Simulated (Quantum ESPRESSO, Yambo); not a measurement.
# A GW chain in Yambo: MoS2 (2H monolayer), part 2 of 3

Wanted: ground state, empty states, screening and self-energy for MoS2 (2H monolayer).

Quantum ESPRESSO 7.5 and Yambo 5.3.0; PBE and many-body steps on it, plane waves. Known limits of the many-body steps: not at the basis limit; no spin-orbit coupling.

So far. Step 2 (Ground state): The gap is indirect, with the least direct gap 0.018 eV higher. Step 3 (Bands along the symmetry lines): The gap is 1.657 eV, as in the run before at this level.

**4. Empty states on the mesh, 6×6×1 mesh, 79 bands**

Level of this step: DFT, PBE, plane waves, norm-conserving pseudopotentials (Quantum ESPRESSO).

The sums over transitions need many empty states on a uniform mesh; this step solves for them.

The input, pw.in:

```
&control
  calculation = 'nscf'
  prefix = 'x'
  outdir = 'o'
  pseudo_dir = 'pseudo'
/
&system
  ibrav = 0
  nat = 3
  ntyp = 2
  ecutwfc = 72.0
  nbnd = 79
  force_symmorphic = .true.
/
&electrons
  conv_thr = 1e-9
  electron_maxstep = 80
  diago_full_acc = .true.
  diago_thr_init = 5e-6
/
ATOMIC_SPECIES
  Mo 95.95 Mo.upf
  S 32.06 S.upf
CELL_PARAMETERS angstrom
  3.1851871491 0.0000000002 0.0000000000
  -1.5925935747 2.7584529868 0.0000000000
  0.0000000000 0.0000000000 16.0000000000
ATOMIC_POSITIONS crystal
  Mo 0.3333333333 0.6666666667 0.5000000000
  S 0.6666666667 0.3333333333 0.5976878827
  S 0.6666666667 0.3333333333 0.4023121173
K_POINTS automatic
  6 6 1 0 0 0
```

On the command line:

```bash
> OMP_NUM_THREADS=1 mpirun -n 8 pw.x -nk 4 -in pw.in > pw.out
```

The program printed:

```text
[banner, memory and clock lines left out]
Program PWSCF v.7.5 starts

     Atomic positions and unit cell read from directory:
     o/x.save/

     Message from routine setup:
     using ibrav=0 with symmetry is DISCOURAGED, use correct ibrav instead

     bravais-lattice index     =            0
     lattice parameter (alat)  =       6.0191  a.u.
     unit-cell volume          =     948.6743 (a.u.)^3
     number of atoms/cell      =            3
     number of atomic types    =            2
     number of electrons       =        26.00
     number of Kohn-Sham states=           79
     kinetic-energy cutoff     =      72.0000  Ry
     charge density cutoff     =     288.0000  Ry
     Exchange-correlation= PBE
                           (   1   4   3   4   0   0   0)

     celldm(1)=   6.019131  celldm(2)=   0.000000  celldm(3)=   0.000000
     celldm(4)=   0.000000  celldm(5)=   0.000000  celldm(6)=   0.000000

     crystal axes: (cart. coord. in units of alat)
               a(1) = (   1.000000   0.000000   0.000000 )
               a(2) = (  -0.500000   0.866025   0.000000 )
               a(3) = (   0.000000   0.000000   5.023253 )

     reciprocal axes: (cart. coord. in units 2 pi/alat)
               b(1) = (  1.000000  0.577350 -0.000000 )
               b(2) = ( -0.000000  1.154701  0.000000 )
               b(3) = (  0.000000 -0.000000  0.199074 )
     Pseudo is Norm-conserving + core correction, Zval = 14.0
     Generated using ONCVPSP code by D. R. Hamann
     Using radial grid of 1640 points,  6 beta functions with:
     Pseudo is Norm-conserving + core correction, Zval =  6.0
     Generated using ONCVPSP code by D. R. Hamann
     Using radial grid of 1146 points,  6 beta functions with:
     Mo               14.00    95.95000     Mo( 1.00)
     S                 6.00    32.06000     S ( 1.00)

     12 Sym. Ops. (no inversion) found

   Cartesian axes

     site n.     atom                  positions (alat units)
         1        Mo     tau(   1) = (  -0.0000000   0.5773503   2.5116264  )
         2        S      tau(   2) = (   0.5000000   0.2886751   3.0023373  )
         3        S      tau(   3) = (   0.5000000   0.2886751   2.0209154  )

     number of k points=     7
                       cart. coord. in units 2pi/alat
        k(    1) = (   0.0000000   0.0000000   0.0000000), wk =   0.0555556
        k(    2) = (  -0.0000000   0.1924501   0.0000000), wk =   0.3333333
        k(    3) = (  -0.0000000   0.3849002   0.0000000), wk =   0.3333333
        k(    4) = (   0.0000000  -0.5773503   0.0000000), wk =   0.1666667
        k(    5) = (   0.1666667   0.2886751   0.0000000), wk =   0.3333333
        k(    6) = (   0.1666667   0.4811252   0.0000000), wk =   0.6666667
        k(    7) = (   0.3333333   0.5773503   0.0000000), wk =   0.1111111

     Dense  grid:    78259 G-vectors     FFT dimensions: (  36,  36, 180)

     The potential is recalculated from file :
     o/x.save/charge-density

     Starting wfcs are   18 randomized atomic wfcs +   61 random wfcs

     Band Structure Calculation

     End of band structure calculation

          k = 0.0000 0.0000 0.0000 (  9735 PWs)   bands (ev):

   -60.6250 -34.7610 -34.5547 -34.5547 -13.8097 -12.5097  -5.3277  -2.3418
    -2.3418  -1.4986  -1.2395  -1.2395   0.2653   3.0177   3.0177   3.2627
     3.2627   5.6114   6.0380   6.4922   7.3931   9.1858   9.2855  10.7982
[...]
30.4920  30.4920  31.1487  31.1487  31.6399  32.3716  32.4710

          k =-0.0000 0.1925 0.0000 (  9742 PWs)   bands (ev):

[...]
31.6368  32.0518  32.2486  32.5782  32.7497  32.8119  32.9233

          k =-0.0000 0.3849 0.0000 (  9806 PWs)   bands (ev):

[...]
26.1224  26.7360  26.7833  27.2192  27.3668  28.0212  28.6856  28.8617
    28.9901  29.3730  30.0102  30.6119  30.8733  30.8796  32.0416  32.0980
    32.1940  33.4459  33.6151  34.0432  34.1955  34.2871  34.7036

          k = 0.0000-0.5774 0.0000 (  9802 PWs)   bands (ev):

     [... further k-points ...]

     highest occupied, lowest unoccupied level (ev):     0.2653    1.9226

     XML data file, pseudopotentials, collected wavefunctions
```

Wall time 14 s (8 MPI ranks of Arm Neoverse V1, shared host); peak memory 0.69 GiB; 1.7 min of CPU time.

Numbers from this step:

| Item | Value |
| --- | --- |
| gap | 1.657 eV |
| k of the valence top | 0, 0, 0 |
| k of the conduction bottom | 0.3333, 0.3333, 0 |
| least direct gap | 1.676 eV |
| k points computed | 7 |
| lowest point of the top converged band, above the valence top | 32.21 eV |

On this mesh the gap is 1.657 eV.

**5. Conversion and set-up**

This step: Yambo 5.3.0; conversion and set-up on PBE, plane waves, norm-conserving pseudopotentials.

The states are converted to the many-body program's format and the q mesh is built.

On the command line:

```bash
> (cd o/x.save; p2y > p2y.log; mv SAVE ../..); yambo > setup.log
```

The program printed:

```text
 Yambo, version 5.3.0

 [02] CORE Variables Setup
 =========================

  [02.01] Unit cells
  ==================

  Cell kind             :  HCP
  Atoms in the cell     :  Mo  S
  number of Mo atoms    :  1
  number of S  atoms    :  2

  List of atomic masses
  Mass of Mo    :  95.95000
  Mass of S     :  32.06000

  List of atomic coordinates    : [cc]
  Mo1       : -0.48993E-09   3.4751       15.118      order 1
  S1       :   3.00957   1.73757  18.07146  order 2
  S2       :   3.00957   1.73757  12.16416  order 3

  Alat factors          :   6.01913   5.21272  30.23562 [a.u.]
  Direct lattice volume :  948.6743 [a.u.]
  Direct lattice vectors:  A[ 1 ]  A[ 2 ]  A[ 3 ]
   A[ 1 ]:   1.0000      0.72504E-10   0.0000      [iru]
    6.0191      0.37795E-09   0.0000      [cc]
   A[ 2 ]: -0.500000  1.000000  0.000000  [iru]
  -3.009566  5.212721  0.000000  [cc]
   A[ 3 ]:  0.000000  0.000000  1.000000  [iru]
    0.00000   0.00000  30.23562  [cc]

  Recip. lattice volume :  0.261470 [a.u.]
  Recip. lattice vectors:  B[ 1 ]  B[ 2 ]  B[ 3 ]
   B[ 1 ]:  1.000000  0.500000  0.000000  [iku]
   1.043869  0.602678 -0.000000  [cc]
   B[ 2 ]: -0.72504E-10   1.0000       0.0000      [iku]
  -0.75685E-10   1.2054       0.0000      [cc]
   B[ 3 ]:  0.000000  0.000000  1.000000  [iku]
   0.000000 -0.000000  0.207807  [cc]

  [02.02] Symmetries
  ==================

  Inversion symmetry    : yes
  Spatial inversion     : no
  Inversion index       :  13
  K-space Time-reversal : yes
  Magnetic symmetries   : no
  Time-reversal derived K-space symmetries:  13  24
  Group table correct   : yes
  Symmetries units      :  [cc]

   [S  1]:   1.0000     -0.22140E-25   0.0000     -0.69641E-16   1.0000       0.0000       0.0000       0.0000       1.0000
   [S  2]:  -1.0000     -0.12558E-09   0.0000     -0.10876E-09   1.0000       0.0000       0.0000       0.0000      -1.0000
   [S  3]: -0.500000  0.866025  0.000000 -0.866025 -0.500000  0.000000  0.000000  0.000000  1.000000
[...]
[S  9]: -0.500000 -0.866025  0.000000  0.866025 -0.500000  0.000000  0.000000  0.000000 -1.000000
   [S 10]: -0.500000  0.866025  0.000000 -0.866025 -0.500000  0.000000  0.000000  0.000000 -1.000000
     [... 12 further rows ...]
   [S*23]: -0.500000 -0.866025 -0.000000 -0.866025  0.500000 -0.000000 -0.000000 -0.000000 -1.000000
   [S*24]: -0.500000  0.866025 -0.000000  0.866025  0.500000 -0.000000 -0.000000 -0.000000 -1.000000

  [02.03] Reciprocal space
  ========================

  nG shells         :   3782
  nG charge         :   78259
  nG WFs            :  12091
  nC WFs            :   9806
  G-vecs. in first 80 shells:  [ Number ]
    1   3   5   7   9  11  17  29  31
    43   55   57   69   81   83   95   97  109
   121  123  129  141  153  165  177  189  191
[...]
767   779   791   803   815   839   851   863
  ...
  Shell energy in first 80 shells:  [ mHa ]
[...]
K/Q-points units:
  rlu = crystal or reduced units; cc = cartesian coordinates; iku = interal k-units

  K [1]          [rlu]:  0.000000  0.000000  0.000000
         WF components:   9735
  K [2]          [rlu]: -0.39630E-26  0.16667       0.0000
         WF components:   9742
  K [3]          [rlu]:  0.49987E-26  0.33333       0.0000
         WF components:   9806
  K [4]          [rlu]:  0.41798E-27 -0.50000       0.0000
         WF components:   9802
  K [5]          [rlu]:  0.166667  0.166667  0.000000
         WF components:   9798
  K [6]          [rlu]:  0.166667  0.333333  0.000000
         WF components:   9798
  K [7]          [rlu]:  0.333333  0.333333  0.000000
         WF components:   9804

  [02.05] Energies & Occupations
  ==============================

  [X] === General ===
  [X] Electronic Temperature                        :  0.000000  0.000000 [eV K]
  [X] Bosonic    Temperature                        :  0.000000  0.000000 [eV K]
  [X] Finite Temperature mode                       : no
  [X] El. density                                   :  0.18495E+24 [cm-3]
  [X] Fermi Level                                   :  0.265298 [eV]

  [X] === Gaps and Widths ===
  [X] Conduction Band Min                           :  1.657324 [eV]
  [X] Valence Band Max                              :  0.000000 [eV]
  [X] Filled Bands                                  :  13
  [X] Empty Bands                                   :   14   79
  [X] Direct Gap                                    :  1.675645 [eV]
  [X] Direct Gap localized at k                     :   7
  [X] Indirect Gap                                  :  1.657324 [eV]
  [X] Indirect Gap between kpts                     :   1   7
  [X] Last valence band width                       :  0.962497 [eV]
  [X] 1st conduction band width                     :  1.095037 [eV]

  E @ K [1]:  [eV]
  -60.89029 -35.02629 -34.82001 -34.82001 -14.07504 -12.77495  -5.59297  -2.60712
[...]
occ @ K [1]
[...]
E @ K [2]:  [eV]
[...]
occ @ K [2]
[...]
E @ K [3]:  [eV]
[...]
occ @ K [3]
[...]
E @ K [4]:  [eV]
[...]
occ @ K [4]
[...]
E @ K [5]:  [eV]
[...]
occ @ K [5]
[...]
E @ K [6]:  [eV]
[...]
occ @ K [6]
[...]
E @ K [7]:  [eV]
[...]
occ @ K [7]
[...]
0.000000  0.000000  0.000000  0.000000  0.000000  0.000000  0.000000  0.000000
   0.000000  0.000000  0.000000  0.000000  0.000000  0.000000  0.000000  0.000000

 [03] Transferred momenta grid and indexing
 ==========================================

 IBZ Q-points                                      :   7
 BZ  Q-points                                      :   36

 K/Q-points units:
 rlu = crystal or reduced units; cc = cartesian coordinates; iku = interal k-units

 Q [1]          [rlu]:  0.000000  0.000000  0.000000
 Q [2]          [rlu]: -0.13403E-16  0.16667       0.0000
 Q [3]          [rlu]: -0.26805E-16  0.33333       0.0000
 Q [4]          [rlu]:  0.40208E-16 -0.50000       0.0000
 Q [5]          [rlu]:  0.166667  0.166667  0.000000
 Q [6]          [rlu]:  0.166667  0.333333  0.000000
 Q [7]          [rlu]:  0.333333  0.333333  0.000000

  [03.01] X indexes
  =================

   [03.01.01] Sigma indexes
   ========================

 [06] Game Over & Game summary
```

(Part 2 of 3 ends here.)

[Paths, hosts, dates, memory and timing lines, banners, echoed tables and standing remarks are left out of the program output.]

[Logs are printed without paths, hosts, clocks, repeated set-up lines and the standing remarks that a program may print on its own settings, such as how far it seeks lower states.]

[Runs of the session that timed out or met a known fault of the program may be left out.]

[Hosts, paths, dates, database ids (printed as entryN), source tags and the programs' standing remarks are cut or masked in the printed files.]
